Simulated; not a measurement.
# Rb on W(100): change of the work function

How does Rb on the hollow site change the work function of W(100) as the layer fills?

Calculated with an electronic-structure code; plane-wave DFT, PBE, built-in PAW, in the first sound run; inputs show where later runs differ.

## Step 1: Set-up

The cell holds 5 atoms: 5 W. Its edges and angles: a = 3.160 Å, b = 3.160 Å, c = 24.320 Å, α = 90.0°, β = 90.0°, γ = 90.0°. Vacuum lies along c.

## Step 2: The clean slab

The bare slab comes first, as the zero from which every change is counted. The two lowest layers are held at bulk places and the upper ones relax. The dipole correction removes the false field that a one-sided slab makes across the periodic vacuum, so each face gets a flat vacuum level of its own.

The input, input.yaml:

```yaml
crystal:
  lattice:
    - [3.16, 0.0, 0.0]
    - [0.0, 3.16, 0.0]
    - [0.0, 0.0, 24.32]
  atoms:
    - { symbol: W, position: [0.0, 0.0, 0.3700657895] }
    - { symbol: W, position: [0.5, 0.5, 0.4350328947] }
    - { symbol: W, position: [0.0, 0.0, 0.5] }
    - { symbol: W, position: [0.5, 0.5, 0.5649671053] }
    - { symbol: W, position: [0.0, 0.0, 0.6299342105] }
kpoints:
  mp_grid: { grid: [10, 10, 1] }
hamiltonian:
  xc: pbe
scf:
  occupations: { method: fermi_dirac, width: 0.1 }
  convergence: { dr2_threshold: 1.0e-08 }
efield:
  axis: 3
  dipole_correction: true
  ramp_position: 0.97
  ramp_width: 0.06
relax:
  f_tol: 0.02
  max_steps: 60
  constraints: [{ sites: [0, 1] }]
output:
  write_potential: true
  write_density: true
  volumetric_format: npy
```

Started as:

```
$ dft run input.yaml --threads 4 --pin off --max-ram 12288MiB --backend cpu --events-out ev --progress --plain --runs-dir out
```

Numbers of over 12 decimals in the logs are rounded to 6 here.

Log:

```text
Engine: dft, aarch64-unknown-linux-gnu
Pseudopotentials: kind: paw
Pseudopotential: W, paw, valence charge 14, recommended cutoff 420 eV (normal), W.paw
Functional definition: PBE
  parameter kappa = 0.804
  parameter beta = 0.066725
  exchange = pbe_x(kappa = kappa, mu = beta*pi^2/3)
  correlation = pbe_c(beta = beta)
Crystal: 5 atoms, lattice volume = 242.850 Å³
Basis set: ecut = 420 eV, 4785 PW (Γ), exchange–correlation on 48×48×360 points (8 copies of the dense FFT grid, shifted against one another)
Bands: 42, of which v1, the nominal top of the filled ones, is band 35 counted from 1 (34 counted from 0)
Symmetry: 8 space group operations
k-points: 21 of 100
Non-local potential: W, projectors of the file, l = 0: 3, l = 1: 2, l = 2: 2, l = 3: 1
PAW form: soft (Blöchl's): semilocal exchange-correlation on the pseudo side does not see the compensation charge
PAW one-centre angular grid: W, 590 points (default); XC on 64 Gauss nodes
Initial density: superposition of atomic densities (neutral atoms: chi_scale 0, normalization atom), corrected by the library's trained network
Initial wavefunctions: pseudopotential atomic-orbital guess
Functional: x = pbe(κ = 0.804, μ = 0.219515), c = pbe(β = 0.066725)
SCF iter   1: F=—  HF=-51918.943698 eV  |F-HF|=—  |Δ(HF+E_count)|=         —  Δρ=5.77e-3  dr2=2.38e-1  ethr=1.77e-3  p=0.000 e·Å  D=6.81e-15 V/Å  ΔV_dip=-0.00 eV  dr2_dipole=4.80e-8  V_vac-E_F(+/−)=4.36/4.36 eV  ⟨swp⟩=8.6  Hψ=4224  notcnv=0
efield: sawtooth ramp at fractional position 0.9700 (set: `efield.ramp_position`, or a place that a band, a saddle search or an elastic batch's reference lends), width 0.0600; the density the first Hamiltonian is built on has a dipole p = 0.000 e·Å; the dipole correction subtracts the counter field D = 6.81e-15 V/Å, which shifts the + side's vacuum level by -0.00 eV against the − side's; the planar-averaged density in the ramp window peaks in size at 1.3e-5 e/Å³
preconditioner: auto → LDOS  [metal: Δε(μ)=0.051 eV  Ē_g=4.216 eV  σ=0.100 eV  W_gap=0.13  n_scr=44 (ndim 8)  ℏωp=13.1 eV  f_vac=0.578  D(μ)=6.66/eV (n_scr^D=44)  β→1.0]
SCF iter   2: F=—  HF=-51918.927677 eV  |F-HF|=—  |Δ(HF+E_count)|=   1.60e-2  Δρ=4.23e-3  dr2=9.92e-2  ethr=3.40e-4  p=-0.000 e·Å  D=-4.49e-6 V/Å  ΔV_dip=0.00 eV  dr2_dipole=1.54e-7  V_vac-E_F(+/−)=4.27/4.27 eV  ⟨swp⟩=2.3  Hψ=1521  notcnv=0
SCF iter   3: F=—  HF=-51918.917963 eV  |F-HF|=—  |Δ(HF+E_count)|=   9.71e-3  Δρ=1.05e-3  dr2=7.66e-3  ethr=1.42e-4  p=-0.000 e·Å  D=-1.75e-6 V/Å  ΔV_dip=0.00 eV  dr2_dipole=1.25e-8  V_vac-E_F(+/−)=4.27/4.27 eV  ⟨swp⟩=2.0  Hψ=1340  notcnv=0
SCF iter   4: F=—  HF=-51918.918182 eV  |F-HF|=—  |Δ(HF+E_count)|=   2.18e-4  Δρ=3.29e-4  dr2=3.65e-4  ethr=1.09e-5  p=-0.000 e·Å  D=-2.82e-8 V/Å  ΔV_dip=0.00 eV  dr2_dipole=3.84e-10  V_vac-E_F(+/−)=4.25/4.25 eV  ⟨swp⟩=2.4  Hψ=1204  notcnv=0
SCF iter   5: F=—  HF=-51918.918262 eV  |F-HF|=—  |Δ(HF+E_count)|=   8.08e-5  Δρ=1.30e-4  dr2=2.94e-5  ethr=5.22e-7  p=-0.000 e·Å  D=-2.97e-7 V/Å  ΔV_dip=0.00 eV  dr2_dipole=3.48e-10  V_vac-E_F(+/−)=4.24/4.24 eV  ⟨swp⟩=3.0  Hψ=1372  notcnv=0
SCF iter   6: F=—  HF=-51918.918296 eV  |F-HF|=—  |Δ(HF+E_count)|=   3.34e-5  Δρ=4.90e-5  dr2=6.88e-6  ethr=4.21e-8  p=-0.000 e·Å  D=-2.04e-8 V/Å  ΔV_dip=0.00 eV  dr2_dipole=2.81e-12  V_vac-E_F(+/−)=4.24/4.24 eV  ⟨swp⟩=2.8  Hψ=1605  notcnv=0
SCF iter   7: F=—  HF=-51918.918591 eV  |F-HF|=—  |Δ(HF+E_count)|=   2.95e-4  Δρ=1.24e-5  dr2=3.01e-7  ethr=9.83e-9  p=0.000 e·Å  D=5.29e-8 V/Å  ΔV_dip=-0.00 eV  dr2_dipole=5.86e-12  V_vac-E_F(+/−)=4.24/4.24 eV  ⟨swp⟩=2.6  Hψ=1584  notcnv=0
SCF iter   8: F=—  HF=-51918.918592 eV  |F-HF|=—  |Δ(HF+E_count)|=   1.14e-6  Δρ=3.04e-6  dr2=3.21e-8  ethr=4.30e-10  p=0.000 e·Å  D=4.85e-8 V/Å  ΔV_dip=-0.00 eV  dr2_dipole=3.49e-14  V_vac-E_F(+/−)=4.24/4.24 eV  ⟨swp⟩=3.0  Hψ=1722  notcnv=0
SCF iter   9: F=-51918.918592 eV  HF=-51918.918592 eV  |F-HF|=9.36e-9  |Δ(HF+E_count)|=   8.29e-8  Δρ=9.99e-7  dr2=7.32e-9  ethr=1.43e-11  p=0.000 e·Å  D=6.39e-9 V/Å  ΔV_dip=-0.00 eV  dr2_dipole=2.63e-12  V_vac-E_F(+/−)=4.24/4.24 eV  ⟨swp⟩=11.3  Hψ=6762  notcnv=0
SCF 1 converged in 9 iterations: F = -51918.918592 eV  dr2 = 7.32e-9
  greatest PAW one-centre occupation: 1.000 electrons in one spin orbital (limit 2), on the W atom at site 4 (counted from 0), in its partial waves of l = 0
relax step   1: F+E_penalty+E_count = -51918.91859229 eV  Δ(F+E_penalty+E_count) = +0.000e0 eV  max|allowed force component| = 1.639e0 eV/Å  Δτ_max = 0.0000 Å  (9 SCF iters, accepted)
Initial density: handed on by an earlier stage of this run
Initial wavefunctions: those handed on with the density
SCF iter   1: F=—  HF=-51918.879997 eV  |F-HF|=—  |Δ(HF+E_count)|=         —  Δρ=1.51e-2  dr2=5.56e0  ethr=3.10e-3  p=-0.000 e·Å  D=-1.18e-7 V/Å  ΔV_dip=0.00 eV  dr2_dipole=1.66e0  V_vac-E_F(+/−)=4.29/4.29 eV  ⟨swp⟩=6.5  Hψ=2745  notcnv=0
efield: sawtooth ramp at fractional position 0.9700 (set: `efield.ramp_position`, or a place that a band, a saddle search or an elastic batch's reference lends), width 0.0600; the density the first Hamiltonian is built on has a dipole p = -0.000 e·Å; the dipole correction subtracts the counter field D = -1.18e-7 V/Å, which shifts the + side's vacuum level by +0.00 eV against the − side's; the planar-averaged density in the ramp window peaks in size at 1.6e-6 e/Å³
preconditioner: auto → LDOS  [metal: Δε(μ)=0.005 eV  Ē_g=4.376 eV  σ=0.100 eV  W_gap=0.01  n_scr=44 (ndim 8)  ℏωp=13.1 eV  f_vac=0.587  D(μ)=5.22/eV (n_scr^D=14)  β→1.0]
SCF iter   2: F=—  HF=-51918.741159 eV  |F-HF|=—  |Δ(HF+E_count)|=   1.39e-1  Δρ=5.15e-3  dr2=4.53e-1  ethr=3.10e-3  p=0.010 e·Å  D=7.19e-3 V/Å  ΔV_dip=-0.17 eV  dr2_dipole=4.88e-2  V_vac-E_F(+/−)=4.03/4.20 eV  ⟨swp⟩=2.5  Hψ=1370  notcnv=0
SCF iter   3: F=—  HF=-51918.718245 eV  |F-HF|=—  |Δ(HF+E_count)|=   2.29e-2  Δρ=2.20e-3  dr2=7.77e-2  ethr=6.46e-4  p=0.001 e·Å  D=8.05e-4 V/Å  ΔV_dip=-0.02 eV  dr2_dipole=3.64e-3  V_vac-E_F(+/−)=4.21/4.23 eV  ⟨swp⟩=2.6  Hψ=1355  notcnv=0
SCF iter   4: F=—  HF=-51918.711395 eV  |F-HF|=—  |Δ(HF+E_count)|=   6.85e-3  Δρ=4.65e-4  dr2=2.81e-3  ethr=1.11e-4  p=0.004 e·Å  D=2.81e-3 V/Å  ΔV_dip=-0.07 eV  dr2_dipole=7.59e-4  V_vac-E_F(+/−)=4.16/4.23 eV  ⟨swp⟩=2.4  Hψ=1325  notcnv=0
SCF iter   5: F=—  HF=-51918.711062 eV  |F-HF|=—  |Δ(HF+E_count)|=   3.34e-4  Δρ=1.40e-4  dr2=1.27e-4  ethr=4.02e-6  p=0.004 e·Å  D=2.99e-3 V/Å  ΔV_dip=-0.07 eV  dr2_dipole=1.78e-6  V_vac-E_F(+/−)=4.16/4.23 eV  ⟨swp⟩=2.5  Hψ=1445  notcnv=0
[...]
SCF iter   5: F=—  HF=-51919.038291 eV  |F-HF|=—  |Δ(HF+E_count)|=   1.21e-4  Δρ=1.03e-4  dr2=4.71e-5  ethr=3.83e-6  p=0.006 e·Å  D=4.72e-3 V/Å  ΔV_dip=-0.11 eV  dr2_dipole=1.69e-6  V_vac-E_F(+/−)=4.14/4.25 eV  ⟨swp⟩=2.1  Hψ=1332  notcnv=0
SCF iter   6: F=—  HF=-51919.038293 eV  |F-HF|=—  |Δ(HF+E_count)|=   1.57e-6  Δρ=3.72e-5  dr2=7.12e-6  ethr=6.73e-8  p=0.006 e·Å  D=4.64e-3 V/Å  ΔV_dip=-0.11 eV  dr2_dipole=2.85e-7  V_vac-E_F(+/−)=4.14/4.25 eV  ⟨swp⟩=2.9  Hψ=1694  notcnv=0
SCF iter   7: F=—  HF=-51919.038588 eV  |F-HF|=—  |Δ(HF+E_count)|=   2.96e-4  Δρ=1.66e-5  dr2=1.81e-6  ethr=1.02e-8  p=0.006 e·Å  D=4.57e-3 V/Å  ΔV_dip=-0.11 eV  dr2_dipole=1.37e-7  V_vac-E_F(+/−)=4.14/4.25 eV  ⟨swp⟩=2.2  Hψ=1214  notcnv=0
SCF iter   8: F=—  HF=-51919.038589 eV  |F-HF|=—  |Δ(HF+E_count)|=   2.16e-7  Δρ=4.09e-6  dr2=4.58e-8  ethr=2.59e-9  p=0.006 e·Å  D=4.55e-3 V/Å  ΔV_dip=-0.11 eV  dr2_dipole=3.86e-10  V_vac-E_F(+/−)=4.14/4.25 eV  ⟨swp⟩=2.0  Hψ=1163  notcnv=0
SCF iter   9: F=—  HF=-51919.038589 eV  |F-HF|=—  |Δ(HF+E_count)|=   8.69e-8  Δρ=1.79e-6  dr2=1.89e-8  ethr=1.43e-11  p=0.006 e·Å  D=4.55e-3 V/Å  ΔV_dip=-0.11 eV  dr2_dipole=9.83e-10  V_vac-E_F(+/−)=4.14/4.25 eV  ⟨swp⟩=12.2  Hψ=7250  notcnv=0
SCF iter  10: F=-51919.038589 eV  HF=-51919.038589 eV  |F-HF|=4.23e-9  |Δ(HF+E_count)|=   1.30e-8  Δρ=5.99e-7  dr2=1.70e-9  ethr=1.43e-11  p=0.006 e·Å  D=4.55e-3 V/Å  ΔV_dip=-0.11 eV  dr2_dipole=1.00e-10  V_vac-E_F(+/−)=4.14/4.25 eV  ⟨swp⟩=10.8  Hψ=6273  notcnv=0
SCF 3 converged in 10 iterations: F = -51919.038589 eV  dr2 = 1.70e-9
  greatest PAW one-centre occupation: 1.000 electrons in one spin orbital (limit 2), on the W atom at site 0 (counted from 0), in its partial waves of l = 0
relax step   3: F+E_penalty+E_count = -51919.03858875 eV  Δ(F+E_penalty+E_count) = -1.200e-1 eV  max|allowed force component| = 1.109e-1 eV/Å  Δτ_max = 0.0949 Å  (10 SCF iters, accepted)
SCF iter   1: F=—  HF=-51919.039369 eV  |F-HF|=—  |Δ(HF+E_count)|=         —  Δρ=7.19e-4  dr2=1.77e-2  ethr=2.06e-4  p=0.006 e·Å  D=4.55e-3 V/Å  ΔV_dip=-0.11 eV  dr2_dipole=6.02e-3  V_vac-E_F(+/−)=4.13/4.25 eV  ⟨swp⟩=1.9  Hψ=1348  notcnv=0
efield: sawtooth ramp at fractional position 0.9700 (set: `efield.ramp_position`, or a place that a band, a saddle search or an elastic batch's reference lends), width 0.0600; the density the first Hamiltonian is built on has a dipole p = 0.006 e·Å; the dipole correction subtracts the counter field D = 4.55e-3 V/Å, which shifts the + side's vacuum level by -0.11 eV against the − side's; the planar-averaged density in the ramp window peaks in size at 2.0e-6 e/Å³
preconditioner: auto → LDOS  [metal: Δε(μ)=0.027 eV  Ē_g=4.265 eV  σ=0.100 eV  W_gap=0.07  n_scr=44 (ndim 8)  ℏωp=13.1 eV  f_vac=0.582  D(μ)=6.19/eV (n_scr^D=44)  β→1.0]
SCF iter   2: F=—  HF=-51919.039121 eV  |F-HF|=—  |Δ(HF+E_count)|=   2.48e-4  Δρ=1.91e-4  dr2=2.85e-4  ethr=2.53e-5  p=0.006 e·Å  D=4.61e-3 V/Å  ΔV_dip=-0.11 eV  dr2_dipole=1.17e-5  V_vac-E_F(+/−)=4.14/4.25 eV  ⟨swp⟩=1.2  Hψ=1060  notcnv=0
SCF iter   3: F=—  HF=-51919.039084 eV  |F-HF|=—  |Δ(HF+E_count)|=   3.65e-5  Δρ=1.47e-4  dr2=2.39e-4  ethr=4.07e-7  p=0.006 e·Å  D=4.64e-3 V/Å  ΔV_dip=-0.11 eV  dr2_dipole=1.45e-6  V_vac-E_F(+/−)=4.14/4.25 eV  ⟨swp⟩=3.4  Hψ=1818  notcnv=0
SCF iter   4: F=—  HF=-51919.039064 eV  |F-HF|=—  |Δ(HF+E_count)|=   2.00e-5  Δρ=1.73e-5  dr2=1.82e-6  ethr=3.42e-7  p=0.006 e·Å  D=4.58e-3 V/Å  ΔV_dip=-0.11 eV  dr2_dipole=6.73e-8  V_vac-E_F(+/−)=4.14/4.25 eV  ⟨swp⟩=2.0  Hψ=1140  notcnv=0
SCF iter   5: F=—  HF=-51919.039341 eV  |F-HF|=—  |Δ(HF+E_count)|=   2.76e-4  Δρ=5.75e-6  dr2=1.23e-7  ethr=2.59e-9  p=0.006 e·Å  D=4.55e-3 V/Å  ΔV_dip=-0.11 eV  dr2_dipole=8.20e-9  V_vac-E_F(+/−)=4.14/4.25 eV  ⟨swp⟩=3.0  Hψ=1642  notcnv=0
SCF iter   6: F=—  HF=-51919.039341 eV  |F-HF|=—  |Δ(HF+E_count)|=   2.08e-7  Δρ=2.11e-6  dr2=5.19e-8  ethr=1.43e-11  p=0.006 e·Å  D=4.52e-3 V/Å  ΔV_dip=-0.11 eV  dr2_dipole=1.63e-8  V_vac-E_F(+/−)=4.14/4.25 eV  ⟨swp⟩=12.2  Hψ=7432  notcnv=0
SCF iter   7: F=-51919.039341 eV  HF=-51919.039341 eV  |F-HF|=8.86e-9  |Δ(HF+E_count)|=   6.29e-9  Δρ=8.71e-7  dr2=3.26e-9  ethr=1.43e-11  p=0.006 e·Å  D=4.51e-3 V/Å  ΔV_dip=-0.11 eV  dr2_dipole=1.77e-10  V_vac-E_F(+/−)=4.14/4.25 eV  ⟨swp⟩=9.3  Hψ=6768  notcnv=0
SCF 4 converged in 7 iterations: F = -51919.039341 eV  dr2 = 3.26e-9
relax step   4: F+E_penalty+E_count = -51919.03934085 eV  Δ(F+E_penalty+E_count) = -7.521e-4 eV  max|allowed force component| = 1.137e-2 eV/Å  Δτ_max = 0.0081 Å  (7 SCF iters, accepted)
NSCF: frozen V_eff on 21 k-points
the band table was solved once a step of the walk had ended and its energy, with any forces and stress, was formed, with the checks that follow a solve (4289 applications of the Hamiltonian). They found nothing against the state; the energy, forces and stress were not computed again (output.eigenvalues in the input reference)
WARN: The output density's exchange-correlation potential varies sharply where the density is thin. Do not read a vacuum level from v_tot or v_xc, or from such a field of the output density. On a cell that repeats whose density bears no net charge and no dipole along the vacuum's axis use v_es (v_loc + v_h of the components); under efield.dipole_correction with no amplitude use v_es + v_field, which holds any externa [...]
SCF converged after 7 iterations
Free energy (F): -51919.039341 eV
Harris-Foulkes:  -51919.039341 eV  (|F-HF|=8.86e-9)
Internal energy: -51918.842746 eV  (E = F + TS)
E sigma→0 (E₀):  -51918.941043 eV
Entropy (-TS):   -0.196595 eV (-39.319 meV/atom)
Fermi energy:    4.620243 eV
Dipole field:    D = 0.004493 V/Å  (p = 0.006030 e·Å, saw-weighted, corrected)
Work function:   Φ+ = 4.1402 eV   Φ− = 4.2494 eV
Levels:          The Fermi level and band energies are counted from a zero that moves with the ramp; work functions are not
--- Per-component energies (eV) ---
  E_band       = -1645.525445
  E_kinetic    = 2239.554233
  E_local      = -86120.570797  (includes V_loc(G=0)·N_el)
  E_nonlocal   = 8.038723
  E_hartree    = 42018.601418
  E_xc         = -1327.547464
  E_vxc        = -1184.523890  (∫ρ·V_xc dr)
  E_paw        = -42812.973405  (= ΣΔE_a)
  E_vpaw       = -625.236123  (= ΣTr[D̂ρ^β])
  E_aug_tail   = -0.000292  (compensation charges beyond the density's cutoff)
  E_efield     = 0.000014  (sawtooth field / dipole correction)
  E_vefield    = 0.002352  (∫n·V_field dr)
  E_ewald      = 34076.054825
  E_smearing   = -0.196595  (= −TS)
  E_closure    = 0.000000  (closes the sum)
  Σ components = -51919.039341   (vs F -51919.039341, Δ=0.00e0)
--- Forces (eV/Å), atoms counted from 1 ---
  atom   1  W      0.00000000    -0.00000000     1.20959450
  atom   2  W     -0.00000000    -0.00000000    -1.22296267
  atom   3  W      0.00000000     0.00000000     0.00014571
  atom   4  W      0.00000000    -0.00000000     0.01137142
  atom   5  W      0.00000000    -0.00000000     0.00182161
  max |Σ_I F_I| component: 2.94e-5 eV/Å
--- Band table (eV; the first three rows and the last of 21) ---
  k-point 0: bands = [... 31 lower, 3.9705, 3.9705, 4.2691, 4.4037, 4.5664, 4.7148, 4.7280, 4.7280, ... 3 higher]
  k-point 1: bands = [... 31 lower, 3.9594, 4.0699, 4.0781, 4.2619, 4.4865, 4.7449, 5.3699, 5.3799, ... 3 higher]
  k-point 2: bands = [... 31 lower, 3.7211, 3.7457, 3.8845, 3.9815, 5.0012, 5.2755, 5.4385, 5.6903, ... 3 higher]
  k-point 20: bands = [... 31 lower, 3.6825, 3.6825, 6.3997, 6.3997, 6.4530, 6.5928, 7.0133, 7.0133, ... 3 higher]
--- Relaxed structure (4 steps of the walk, 3 accepted, 0 SCFs on fresh bases) ---
  F+E_penalty+E_count = -51919.03934085 eV   max|allowed force component| = 1.137e-2 eV/Å
  atoms:
    - { symbol: W, position: [0.0, 0.0, 0.3700657895] }
    - { symbol: W, position: [0.500000, 0.500000, 0.435033] }
    - { symbol: W, position: [-1.881749432183087e-19, 0, 0.499874] }
    - { symbol: W, position: [0.500000, 0.500000, 0.567443] }
    - { symbol: W, position: [-5.786327798059582e-18, 0, 0.626065] }
```

Wall time 24 s (4 threads of Arm Neoverse V1, shared host); peak memory 0.62 GiB; 94 s of CPU time.

The steps of the relaxation:

| step | energy less that of the first step (eV) | largest force component (eV/Å) |
| --- | --- | --- |
| 1 | 0.0000 | 1.6387 |
| 2 | 0.2072 | 2.8808 |
| 3 | -0.1200 | 0.1109 |
| 4 | -0.1207 | 0.0114 |

Relaxation step 2 was tried and not accepted.

The run keeps the 8 symmetry operations that it works with, so distortions that break them were not tested.

The atoms that moved most (Å):

| atom | dx | dy | dz | length |
| --- | --- | --- | --- | --- |
| W5 | 0.000 | 0.000 | -0.094 | 0.094 |
| W4 | 0.000 | 0.000 | 0.060 | 0.060 |

Final coordinates:

```cif
data_structure
_symmetry_space_group_name_H-M 'P 1'
_symmetry_Int_Tables_number 1
_cell_length_a 3.1600
_cell_length_b 3.1600
_cell_length_c 24.3200
_cell_angle_alpha 90.000
_cell_angle_beta 90.000
_cell_angle_gamma 90.000
_cell_volume 242.85
loop_
_atom_site_label
_atom_site_type_symbol
_atom_site_fract_x
_atom_site_fract_y
_atom_site_fract_z
_atom_site_occupancy
W1 W 0.00000 0.00000 0.37007 1
W2 W 0.50000 0.50000 0.43503 1
W3 W 0.00000 0.00000 0.49987 1
W4 W 0.50000 0.50000 0.56744 1
W5 W 0.00000 0.00000 0.62606 1
```

This step gave:

* energy at zero smearing: -51918.9410 eV
* work function, upper face: 4.140 eV
* work function, lower face: 4.249 eV
* dipole along the normal: 0.006030 e·Å
* step between the vacuum levels: -0.1093 eV

Running mean over 1.58 Å of the planar mean; the ramp of the sawtooth is left out. Table of electron's electrostatic potential energy less the Fermi level by z:

z (Å), electron's electrostatic potential energy less the Fermi level (eV) and a bar from the least value:
```
      3.0        4.2 ##############################
      3.5        4.2 ##############################
      4.0        4.2 ##############################
      4.5        4.2 ##############################
      5.0        4.2 ##############################
      5.5        4.2 ##############################
      6.0        4.2 ##############################
      6.5        4.0 ##############################
      7.0        3.4 #############################
      7.5        1.7 ##########################
      8.0       -2.6 ###################
      8.5       -8.0 ##########
      9.0      -11.3 ####
      9.5      -12.1 ###
     10.0      -12.3 ###
     10.5      -12.5 ##
     11.0      -12.7 ##
     11.5      -12.7 ##
     12.0      -12.6 ##
     12.5      -12.2 ###
     13.0      -12.0 ###
     13.5      -12.4 ##
     14.0      -13.4 #
     14.5      -13.9 
     15.0      -13.0 ##
     15.5      -10.1 ######
     16.0       -5.1 ###############
     16.5        0.1 #######################
     17.0        2.8 ############################
     17.5        3.7 #############################
     18.0        4.0 ##############################
     18.5        4.1 ##############################
     19.0        4.1 ##############################
     19.5        4.1 ##############################
     20.0        4.1 ##############################
     20.5        4.1 ##############################
     21.0        4.1 ##############################
```

The relaxation took 4 steps and lowered the energy by 0.12 eV; the largest force on the free atoms ends at 0.011 eV/Å.

The work function of the upper face is 4.14 eV.

[end of part 1 of 5]

[Logs are printed without paths, hosts, clocks, repeated set-up lines and the standing remarks that a program may print on its own settings, such as how far it seeks lower states.]

[Hosts, paths, dates, database ids (printed as entryN), source tags and the programs' standing remarks are cut or masked in the printed files.]

[Maps of the electrostatic potential energy from the program leave out the sawtooth potential of an applied field or a dipole correction, so their vacuum need not be flat; planar profiles and work functions include it.]
